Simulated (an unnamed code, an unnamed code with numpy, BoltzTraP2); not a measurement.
## Ba2SeS (invented, CuAu-ordered zincblende type): polar coupling, polarons and model mobilities

Aim: how strongly do carriers in Ba2SeS (invented, CuAu-ordered zincblende type) couple to the lattice, and what mobility can be expected? The cell was relaxed beforehand at this level; its volume lies 10.6 % under that of the starting entry.

Method: DFT PBE, scalar-relativistic, plane waves, PAW, in the unnamed code.

## 1. Starting point

The structure is tetragonal, space group P-4m2 (No. 115). Conventional cell: a = 5.076 Å, b = 5.076 Å, c = 7.164 Å, α = 90.00°, β = 90.00°, γ = 90.00°. S has 4 Ba at 3.06 Å nearest. Nearest to Se lie 4 Ba at 3.16 Å. Nearest to Ba lie 2 S at 3.06 Å and 2 Se at 3.16 Å. Farther neighbours and most contacts between anions are not listed.

Structure file:

```cif
data_structure
_symmetry_space_group_name_H-M 'P 1'
_symmetry_Int_Tables_number 1
_cell_length_a 5.0760
_cell_length_b 5.0760
_cell_length_c 7.1643
_cell_angle_alpha 90.000
_cell_angle_beta 90.000
_cell_angle_gamma 90.000
_cell_volume 184.59
loop_
_atom_site_label
_atom_site_type_symbol
_atom_site_fract_x
_atom_site_fract_y
_atom_site_fract_z
_atom_site_occupancy
S1 S 0.00000 0.00000 0.00000 1
Se2 Se 0.50000 0.50000 0.50000 1
Ba3 Ba 0.00000 0.50000 0.23808 1
Ba4 Ba 0.50000 0.00000 0.76192 1
```

## 2. Tighter thresholds

The runs that follow take small differences, which need a base closer to rest than an ordinary relaxation gives.

File input.yaml:

```yaml
crystal:
  lattice:
    - [5.0759515269, 0.0, 0.0]
    - [0.0, 5.0759515269, 0.0]
    - [0.0, 0.0, 7.1643494294]
  atoms:
    - { symbol: S, position: [0.0, 0.0, 0.0] }
    - { symbol: Se, position: [0.5, 0.5, 0.5] }
    - { symbol: Ba, position: [0.0, 0.5, 0.2380782305] }
    - { symbol: Ba, position: [0.5, 0.0, 0.7619217695] }
kpoints:
  mp_grid: { grid: [6, 6, 4] }
hamiltonian:
  xc: pbe
scf:
  occupations: { method: fixed }
output:
  forces: true
  stress: true
  eigenvalues: true
relax:
  adjacent_minimum: "off"
  f_tol: 0.001
  max_steps: 60
  cell: { stress_tol: 0.01 }
```

On the command line:

```console
$ dft run input.yaml --threads 2 --pin off --max-ram 5120MiB --backend cpu --events-out ev --progress --plain --runs-dir out
```

Numbers of over 12 decimals in the logs are rounded to 6 here.

The program printed:

```text
Engine: dft, x86_64-unknown-linux-gnu
Pseudopotentials: kind: paw
Pseudopotential: S, paw, valence charge 6, recommended cutoff 420 eV (normal), S.paw
Pseudopotential: Se, paw, valence charge 16, recommended cutoff 420 eV (normal), Se.paw
Pseudopotential: Ba, paw, valence charge 10, recommended cutoff 420 eV (normal), Ba.paw
Functional definition: PBE
  parameter kappa = 0.804
[...]
F+E_penalty+E_count = -18277.68453064 eV   max|allowed force component| = 5.363e-4 eV/Å   (the final SCF, on the basis selected at the relaxed cell)
  cell:  # Å, volume = 184.6717 Å³
    - [5.076451, 0.0, 0]
    - [0.0, 5.076451, 0.0]
    - [0, 0.0, 7.166051]
  atoms:
    - { symbol: S, position: [0, 0.0, 0] }
    - { symbol: Se, position: [0.500000, 0.500000, 0.500000] }
    - { symbol: Ba, position: [0, 0.500000, 0.238105] }
    - { symbol: Ba, position: [0.500000, 0.0, 0.761895] }
[key lines of the parts left out:]
SCF converged after 5 iterations
Free energy (F): -18277.684531 eV
Fermi energy:    3.296705 eV
P = ⅓ Tr σ = -0.0009 GPa (-0.009 kbar)
```

Run time: 19 s. Hardware: 2 threads of Intel Xeon Platinum 8375C at 2.90GHz (Ice Lake), shared host; peak memory 0.54 GiB; 38 s of CPU time.

Little changed from the start: no atom moved by 0.005 Å and no cell edge by 0.1 %.

This step gave:

```yaml
free_energy: -18277.6845 eV
pressure: -9.49e-4 GPa
energy_per_atom: -4569.4211 eV
volume_per_atom: 46.17 Å³
vbm_k: -0.5, -0.5, -0.5
cbm_k: 0, 0, 0
gap_on_the_ground_state_mesh: 2.556 eV
direct_gap_on_the_ground_state_mesh: 2.570 eV
```

## 3. Effective masses

Central differences along 13 directions give the curvature at each extremum. Two step lengths are used, which the caption names.

File input.yaml:

```yaml
crystal:
  lattice:
    - [5.0764506857, 0.0, 0.0]
    - [0.0, 5.0764506857, 0.0]
    - [0.0, 0.0, 7.1660513014]
  atoms:
    - { symbol: S, position: [0.0, 0.0, 0.0] }
    - { symbol: Se, position: [0.5, 0.5, 0.5] }
    - { symbol: Ba, position: [0.0, 0.5, 0.2381051615] }
    - { symbol: Ba, position: [0.5, 0.0, 0.7618948385] }
kpoints:
  mp_grid: { grid: [6, 6, 4] }
hamiltonian:
  xc: pbe
scf:
  occupations: { method: gaussian, width: 0.01 }
  n_extra_bands: 10
output:
  eigenvalues: true
  eigenstates:
    kpoints:
      - [0.0, 0.0, 0.0]
      - [0.006463538, 0.0, 0.0]
      - [0.0, 0.006463538, 0.0]
      - [0.0, 0.0, 0.0091241]
      - [0.004570411, 0.004570411, 0.0]
      - [0.004570411, -0.004570411, 0.0]
      - [0.004570411, 0.0, 0.006451713]
      - [0.004570411, 0.0, -0.006451713]
      [... 257 more points cut here ...]
checkpoint:
  read: start.run
  write: ck
  compress: false
  write_wavefunctions: false
  write_every: 100000
```

The program printed:

```text
Warning: checkpoint.read: basis.xc_grid differs: saved 2, current 1 (points along each axis for each point of the dense box; where the key is left out runs that use forces, runs that use the stress, dielectric runs by a finite field, finite-displacement phonons, runs of phonons.displacement_patterns under a GGA or a meta-GGA, phonons by method: dfpt, dielectric runs by the response, runs on support functions, runs on [...]
[...]
--- Band table (eV; the first three rows and the last of 30) ---
  k-point 0: bands = [... 17 lower, 2.6125, 2.6426, 3.2828, 3.2828, 5.8530, 6.6425, 7.7028, 8.1461, ... 6 higher]
  k-point 1: bands = [... 17 lower, 2.6820, 2.6820, 3.1847, 3.1847, 6.3020, 6.6735, 7.7552, 8.0209, ... 6 higher]
  k-point 2: bands = [... 17 lower, 2.7956, 2.7956, 3.0434, 3.0434, 6.8899, 7.0404, 7.4415, 7.5840, ... 6 higher]
  k-point 29: bands = [... 17 lower, 2.8187, 2.8187, 3.2261, 3.2967, 6.5174, 6.6675, 7.4518, 7.4518, ... 6 higher]
[key lines of the parts left out:]
SCF converged after 3 iterations
Free energy (F): -18277.684669 eV
Fermi energy:    4.574863 eV
```

Wall time 42 s (2 threads); peak memory 0.98 GiB; 83 s of CPU time.

This step gave:

- free energy: -18277.6847 eV
- energy per atom: -4569.4212 eV
- gap: 2.556 eV
- least direct gap at the extrema: 2.570 eV

Principal masses from central differences at 0.008 and 0.03 1/Å; none where several bands meet, where no mass tensor could be fitted or where the gap at the point is too small for a parabola. Band extrema:

```
      band     point      k1      k2    k3  valleys in the zone  degeneracy  E - E_VBM (eV)  direct gap there (eV)  m1 (m_e)  m2 (m_e)  m3 (m_e)  DOS mass of one valley (m_e)  conductivity mass (m_e)  non-parabolicity (1/eV)
conduction         Γ       0       0     0                    1           1           2.556                   2.57     0.373     0.389     0.389                         0.384                    0.384                        -
conduction         A    -0.5    -0.5  -0.5                    1           1           3.221                  3.221      1.23      1.23       9.6                          2.45                     1.74                        -
conduction  Γ-M 0.79  0.3944  0.3944     0                    4           1           3.241                  3.277      1.68      4.79      8.02                          4.01                     3.23                        -
   valence         A    -0.5    -0.5  -0.5                    1           1               0                  3.221      1.38      1.38      26.2                          3.69                     2.02                        -
   valence         Γ       0       0     0                    1           2          -0.014                   2.57         -         -         -                             -                        -                        -
```

The refined gap is 2.556 eV, within a few meV of the value on the ground-state mesh. Spin–orbit coupling is left out, and with these heavy atoms it can move the edges and change the masses.

## 4. Deformation potentials

Levels of different cells share no zero. Differences between bands need none; single edges are taken against the potential at the nuclei and a deep semicore band.

This step: DFT PBE, scalar-relativistic, plane waves, PAW (unnamed code with numpy post-processing).

Numbers from this step:

| Item | Value |
| --- | --- |
| modulus for uniform scaling (Voigt) | 25.6 GPa |
| conduction volume potential | -1.525 eV, from the deepest semicore band |
| valence volume potential | -0.292 eV, from the deepest semicore band |
| longitudinal constants | 33.1, 33.1, 27.4 GPa, along x, y and z of the run's Cartesian frame, ions relaxed |
| bulk modulus | 25.6 GPa |
| volume deformation potential of the gap | -1.234 eV, dE_gap/dlnV |
| pressure coefficient of the gap | 48.3 meV/GPa |

Central differences at +-0.005; hydro per unit volume strain; mean over a degenerate set; potential at the nuclei: smooth potential under a Gaussian of 0.2 Å, mean over atoms; neither reference gives absolute potentials; axial rows are left out, since a level close to the edge can cross it under strain. Deformation, by row:

```
strain        band     point  kx (Å⁻¹)  ky (Å⁻¹)  kz (Å⁻¹)  dE/d(strain), from the electrostatic potential at the nuclei (eV)  the same from the deepest semicore band (eV)  lowest branch less the mean (eV)  highest branch less the mean (eV)
 hydro  conduction         Γ         0         0         0                                                              0.373                                        -1.525                                 -                                  -
 hydro  conduction         A    -0.619    -0.619    -0.438                                                              1.454                                        -0.445                                 -                                  -
 hydro  conduction  Γ-M 0.79    -0.488    -0.488         0                                                               1.44                                        -0.459                                 -                                  -
 hydro     valence         A    -0.619    -0.619    -0.438                                                              1.607                                        -0.292                                 -                                  -
```

One per cent more volume, by uniform scaling, moves the gap of 2.56 eV by -12 meV.

## 5. Linear response at Γ

The response to fields and displacements at Γ gives ε∞, the Born charges and the optical modes.

This step: DFT PBE, scalar-relativistic, plane waves, PAW (unnamed code).

input.yaml, the sections that differ from step 3:

```yaml
scf:
  occupations: { method: fixed }
output:
  eigenvalues: true
phonons:
  method: dfpt
  dielectric: true
  rigid_motions: translations
# crystal, kpoints, hamiltonian: as in step 3
# checkpoint: removed
```

The program printed:

```text
[...]
Crystal: 4 atoms, lattice volume = 184.672 Å³
Basis set: ecut = 420 eV, 3579 PW (Γ), exchange–correlation on 72×72×96 points (8 copies of the dense FFT grid, shifted against one another)
Bands: 26, of which v1, the nominal top of the filled ones, is band 21 counted from 1 (20 counted from 0)
Symmetry: 8 space group operations
k-points: 76 of 144 (irreducible under 1 space group operation, time reversal used)
[...]
optical modes at Γ + LO–TO along q̂ = [1.0000, 0.0000, 0.0000]:
      ω (cm⁻¹)  modes    IR ((D/Å)²/amu)
[...]
optical modes at Γ + LO–TO along q̂ = [0.0000, 1.0000, 0.0000]:
      ω (cm⁻¹)  modes    IR ((D/Å)²/amu)
[...]
optical modes at Γ + LO–TO along q̂ = [0.0000, 0.0000, 1.0000]:
      ω (cm⁻¹)  modes    IR ((D/Å)²/amu)
[...]
124.83      2             2.7770
        149.44      1             0.8400
        173.52      2             9.9003
        226.95      1             5.4420
[key lines of the parts left out:]
SCF converged after 10 iterations
Free energy (F): -18277.684531 eV
Fermi energy:    3.296705 eV
```

Wall time 2.6 min (2 threads); peak memory 2 GiB.

Numbers from this step:

```yaml
free_energy: -18277.6845 eV
energy_per_atom: -4569.4211 eV
point_group: -42m
```

ε∞:

```
3.72 0.00 0.00
0.00 3.72 0.00
0.00 0.00 3.73
```

ε₀ (ions relaxed, fixed cell):

```
6.70 0.00 0.00
0.00 6.70 0.00
0.00 0.00 6.70
```

Born charge (rows field, columns displacement) (e), principal values of the symmetric part by kind of site:

```
atom  atoms with these values    low  middle   high   mean
  S1                        1  -2.21   -2.21  -2.17  -2.20
 Se2                        1  -2.14   -2.08  -2.08  -2.10
 Ba3                        2   2.09    2.15   2.20   2.15
```

In full for S1:

```
-2.21  0.00  0.00
 0.00 -2.21  0.00
 0.00  0.00 -2.17
```

Transverse modes. Lines of the infrared spectrum (strongest = 100):

```
position (cm⁻¹)  label  IR intensity ((D/A)^2/amu), degenerate modes summed, relative
             48      E                                                            0.2
            110     A1                                                            0.0
            125      E                                                             28
            131     B2                                                             29
            174      E                                                            100
            193     B2                                                             35
```

No LO-TO term; unit eigenvectors of the mass-weighted matrix. The modes at Γ (shares of kinetic energy by element, %):

```
mode  frequency (cm⁻¹)  symmetry  S %  Se %  Ba %
   1               0.0         -    8    20    71
   2               0.0         -    8    20    71
   3               0.0         -    8    20    71
   4              48.4         E    9    19    71
   5              48.4         E    9    19    71
   6             109.6        A1    0     0   100
   7             124.8         E    1    60    40
   8             124.8         E    1    60    40
   9             131.2        B2    0    77    23
  10             173.5         E   82     1    18
  11             173.5         E   82     1    18
  12             192.8        B2   92     3     6
```

Displacements in mode 5 (48.4 cm⁻¹), the largest set to 1:
```
S1   0.04  0.93  0.00
Se2 -0.04 -0.85  0.00
Ba3 -0.03  1.00  0.00
Ba4  0.05 -0.73  0.00
```

Displacements in mode 8 (124.8 cm⁻¹), the largest set to 1:
```
S1   0.00 -0.17  0.00
Se2  0.00  1.00  0.00
Ba3  0.00  0.08  0.00
Ba4  0.00 -0.61  0.00
```

The ions raise the dielectric constant from 3.72 to 6.70, as means over the axes. At Γ itself the modes leave out the LO-TO term; with it the longitudinal polar modes lie above their transverse partners.

## 6. Polaron and mobility models

The masses and dielectric data now enter closed formulas: Feynman's polaron for polar coupling, and, with the potentials and the stiffness, relaxation times for acoustic, polar and impurity scattering.

This step: DFT PBE, scalar-relativistic, plane waves, PAW (unnamed code with numpy post-processing).

Parabolic valleys; elastic rates added, polar scattering with in-scattering (Rode's ladder). Electrons at 300 K, model:

```
n = N_ionised (cm^-3)  mobility (cm²/Vs)  |S| (uV/K)  conductivity (S/cm)  power factor (uW/cm K²)
              1.00e15                 63         953               0.0101                  0.00917
              1.00e16               62.1         756               0.0996                   0.0569
              1.00e17               58.4         564                0.936                    0.298
              1.00e18               50.2         380                 8.05                     1.16
              1.00e19               44.7         200                 71.7                     2.85
              1.00e20               43.6          66                  699                     3.02
```

Isotropic Froehlich model, one effective LO mode; binding, v, w, mass and radius near 0 K, while the mobility takes v and w at 300 K. Polarons, by row:

```
 carrier  Froehlich alpha  alpha hw (meV)  Feynman binding energy (meV)     v     w  model mass v²/w² (band masses)  radius (Å)  Hellwarth mobility at 300 K (cm²/Vs)
electron             1.69            44.1                          45.3  3.15  2.72                            1.35        37.6                                  42.6
    hole             5.24             137                           151  4.16  2.02                            4.25        6.11                                  1.12
```

300 K, model. Table of mobility, electron, mobility by carriers:

```
carriers (cm^-3)  mobility, electron, mobility (cm²/Vs)
          1.0e15                                     63
          1.0e16                                   62.1
          1.0e17                                   58.4
          1.0e18                                   50.2
          1.0e19                                   44.7
          1.0e20                                   43.6
```

Models at n = N_ionised = 1e16 cm^-3; no intervalley or optical deformation scattering. Electron mobility against temperature; values in cm²/Vs:

```
temperature (K)  Hellwarth polaron  acoustic  polar optical  impurity  total
            100                189     40800            696      4860    503
            150               88.7     22200            210      7650    188
            200               61.5     14400            114     10700    108
            300               42.6      7850           63.7     17400   62.1
            400                 35      5100           48.5     24800   47.7
            500               30.7      3650           41.3     32700   40.6
            700               25.7      2200           33.8     50000   33.1
```

Models at n = N_ionised = 1e16 cm^-3; no intervalley or optical deformation scattering. The hole mobility, Hellwarth polaron by temperature:

```
temperature (K)  hole mobility, Hellwarth polaron (cm²/Vs)
            100                                       4.33
            150                                       1.98
            200                                       1.43
            300                                       1.12
            400                                       1.03
            500                                      0.977
            700                                      0.917
```

Formulas: α = (e²/4πε₀ħ)(1/ε∞ − 1/ε₀)√(m/2ħω) with the density-of-states mass of one valley; Feynman's variational v and w at temperature (Ōsaka), with Hellwarth's mobility on the conductivity mass; acoustic rate ∝ D² kT g(E)/C; Brooks–Herring impurities; elastic rates added at each energy, and the polar term solved with its in-scattering on Rode's ladder of energies E ± ħω; hydrogenic level 13.6 eV · m/ε₀² on the conductivity mass. The relaxation-time rows were computed again from the same inputs, since a first pass had left out the in-scattering and read low.

The models took:

| Item | Value |
| --- | --- |
| masses from | DFT PBE, scalar-relativistic, plane waves, PAW  |
| coupling from | DFT PBE, scalar-relativistic, plane waves, PAW  |
| ε∞ | 3.723  |
| ε static | 6.703  |
| LO energy | 26.05 meV, effective (Hellwarth-Biaggio B) |
| longitudinal modulus | 31.2 GPa |
| potential reference | deepest semicore band  |
| electron DOS mass | 0.384 m_e, one valley and band |
| electron conductivity mass | 0.384 m_e |
| electron valleys or bands | 1  |
| electron deformation potential | 1.63 eV (0.5 at least) |
| hole DOS mass | 3.69 m_e, one valley and band |
| hole conductivity mass | 2.02 m_e |
| hole valleys or bands | 1  |

## 7. Summary of results

```yaml
electron_polaron: α = 1.69, binding 45.3 meV, Hellwarth mobility (polar modes) 42.6 cm²/Vs at 300 K
hole_polaron: α = 5.24, binding 151 meV, Hellwarth mobility (polar modes) 1.12 cm²/Vs at 300 K
electron_mobility_model_300_k_1e17_cm_minus3: 58.4 cm²/Vs
```

The relaxation-time mobilities include in-scattering, computed again from the inputs after a first pass without it. Both carriers couple with intermediate strength, and form large polarons of raised mass. No relaxation-time mobility is given for the hole: its polar coupling is too strong for a scattering picture. The continuum model cannot tell whether a carrier traps itself on a few atoms, as holes do in many halides and oxides. Two models stand side by side: the polaron model dresses the carrier and counts polar modes alone, while the relaxation-time model keeps the bare mass and adds acoustic and impurity scattering, so their mobilities need not agree. Hellwarth's formula also reads low where kT is well under the phonon energy, by about 3kT/2ħω. For electrons at 300 K and 1e16 cm⁻³ the polar optical scattering limits the model's mobility. The masses differ strongly by direction, which one averaged mobility hides. These are closed-form models on parabolic, isotropic bands, good for trends. They leave out intervalley, optical deformation and piezoelectric scattering, so where polar coupling is weak the mobilities can be several times too high, for holes up to ten times. Semilocal functionals usually give gaps that are too small, and light masses that are too light along with them. Spin–orbit coupling is left out, which can shift and split bands of the heavier elements. The structure was built on a prototype and is not known to exist; its stability against other structures was not tested.

[Launcher and loader lines and one remark on files are left out of these logs.]

[Logs are printed without paths, hosts, clocks, repeated set-up lines and the standing remarks that a program may print on its own settings, such as how far it seeks lower states.]

[Hosts, paths, dates, database ids (printed as entryN), source tags and the programs' standing remarks are cut or masked in the printed files.]
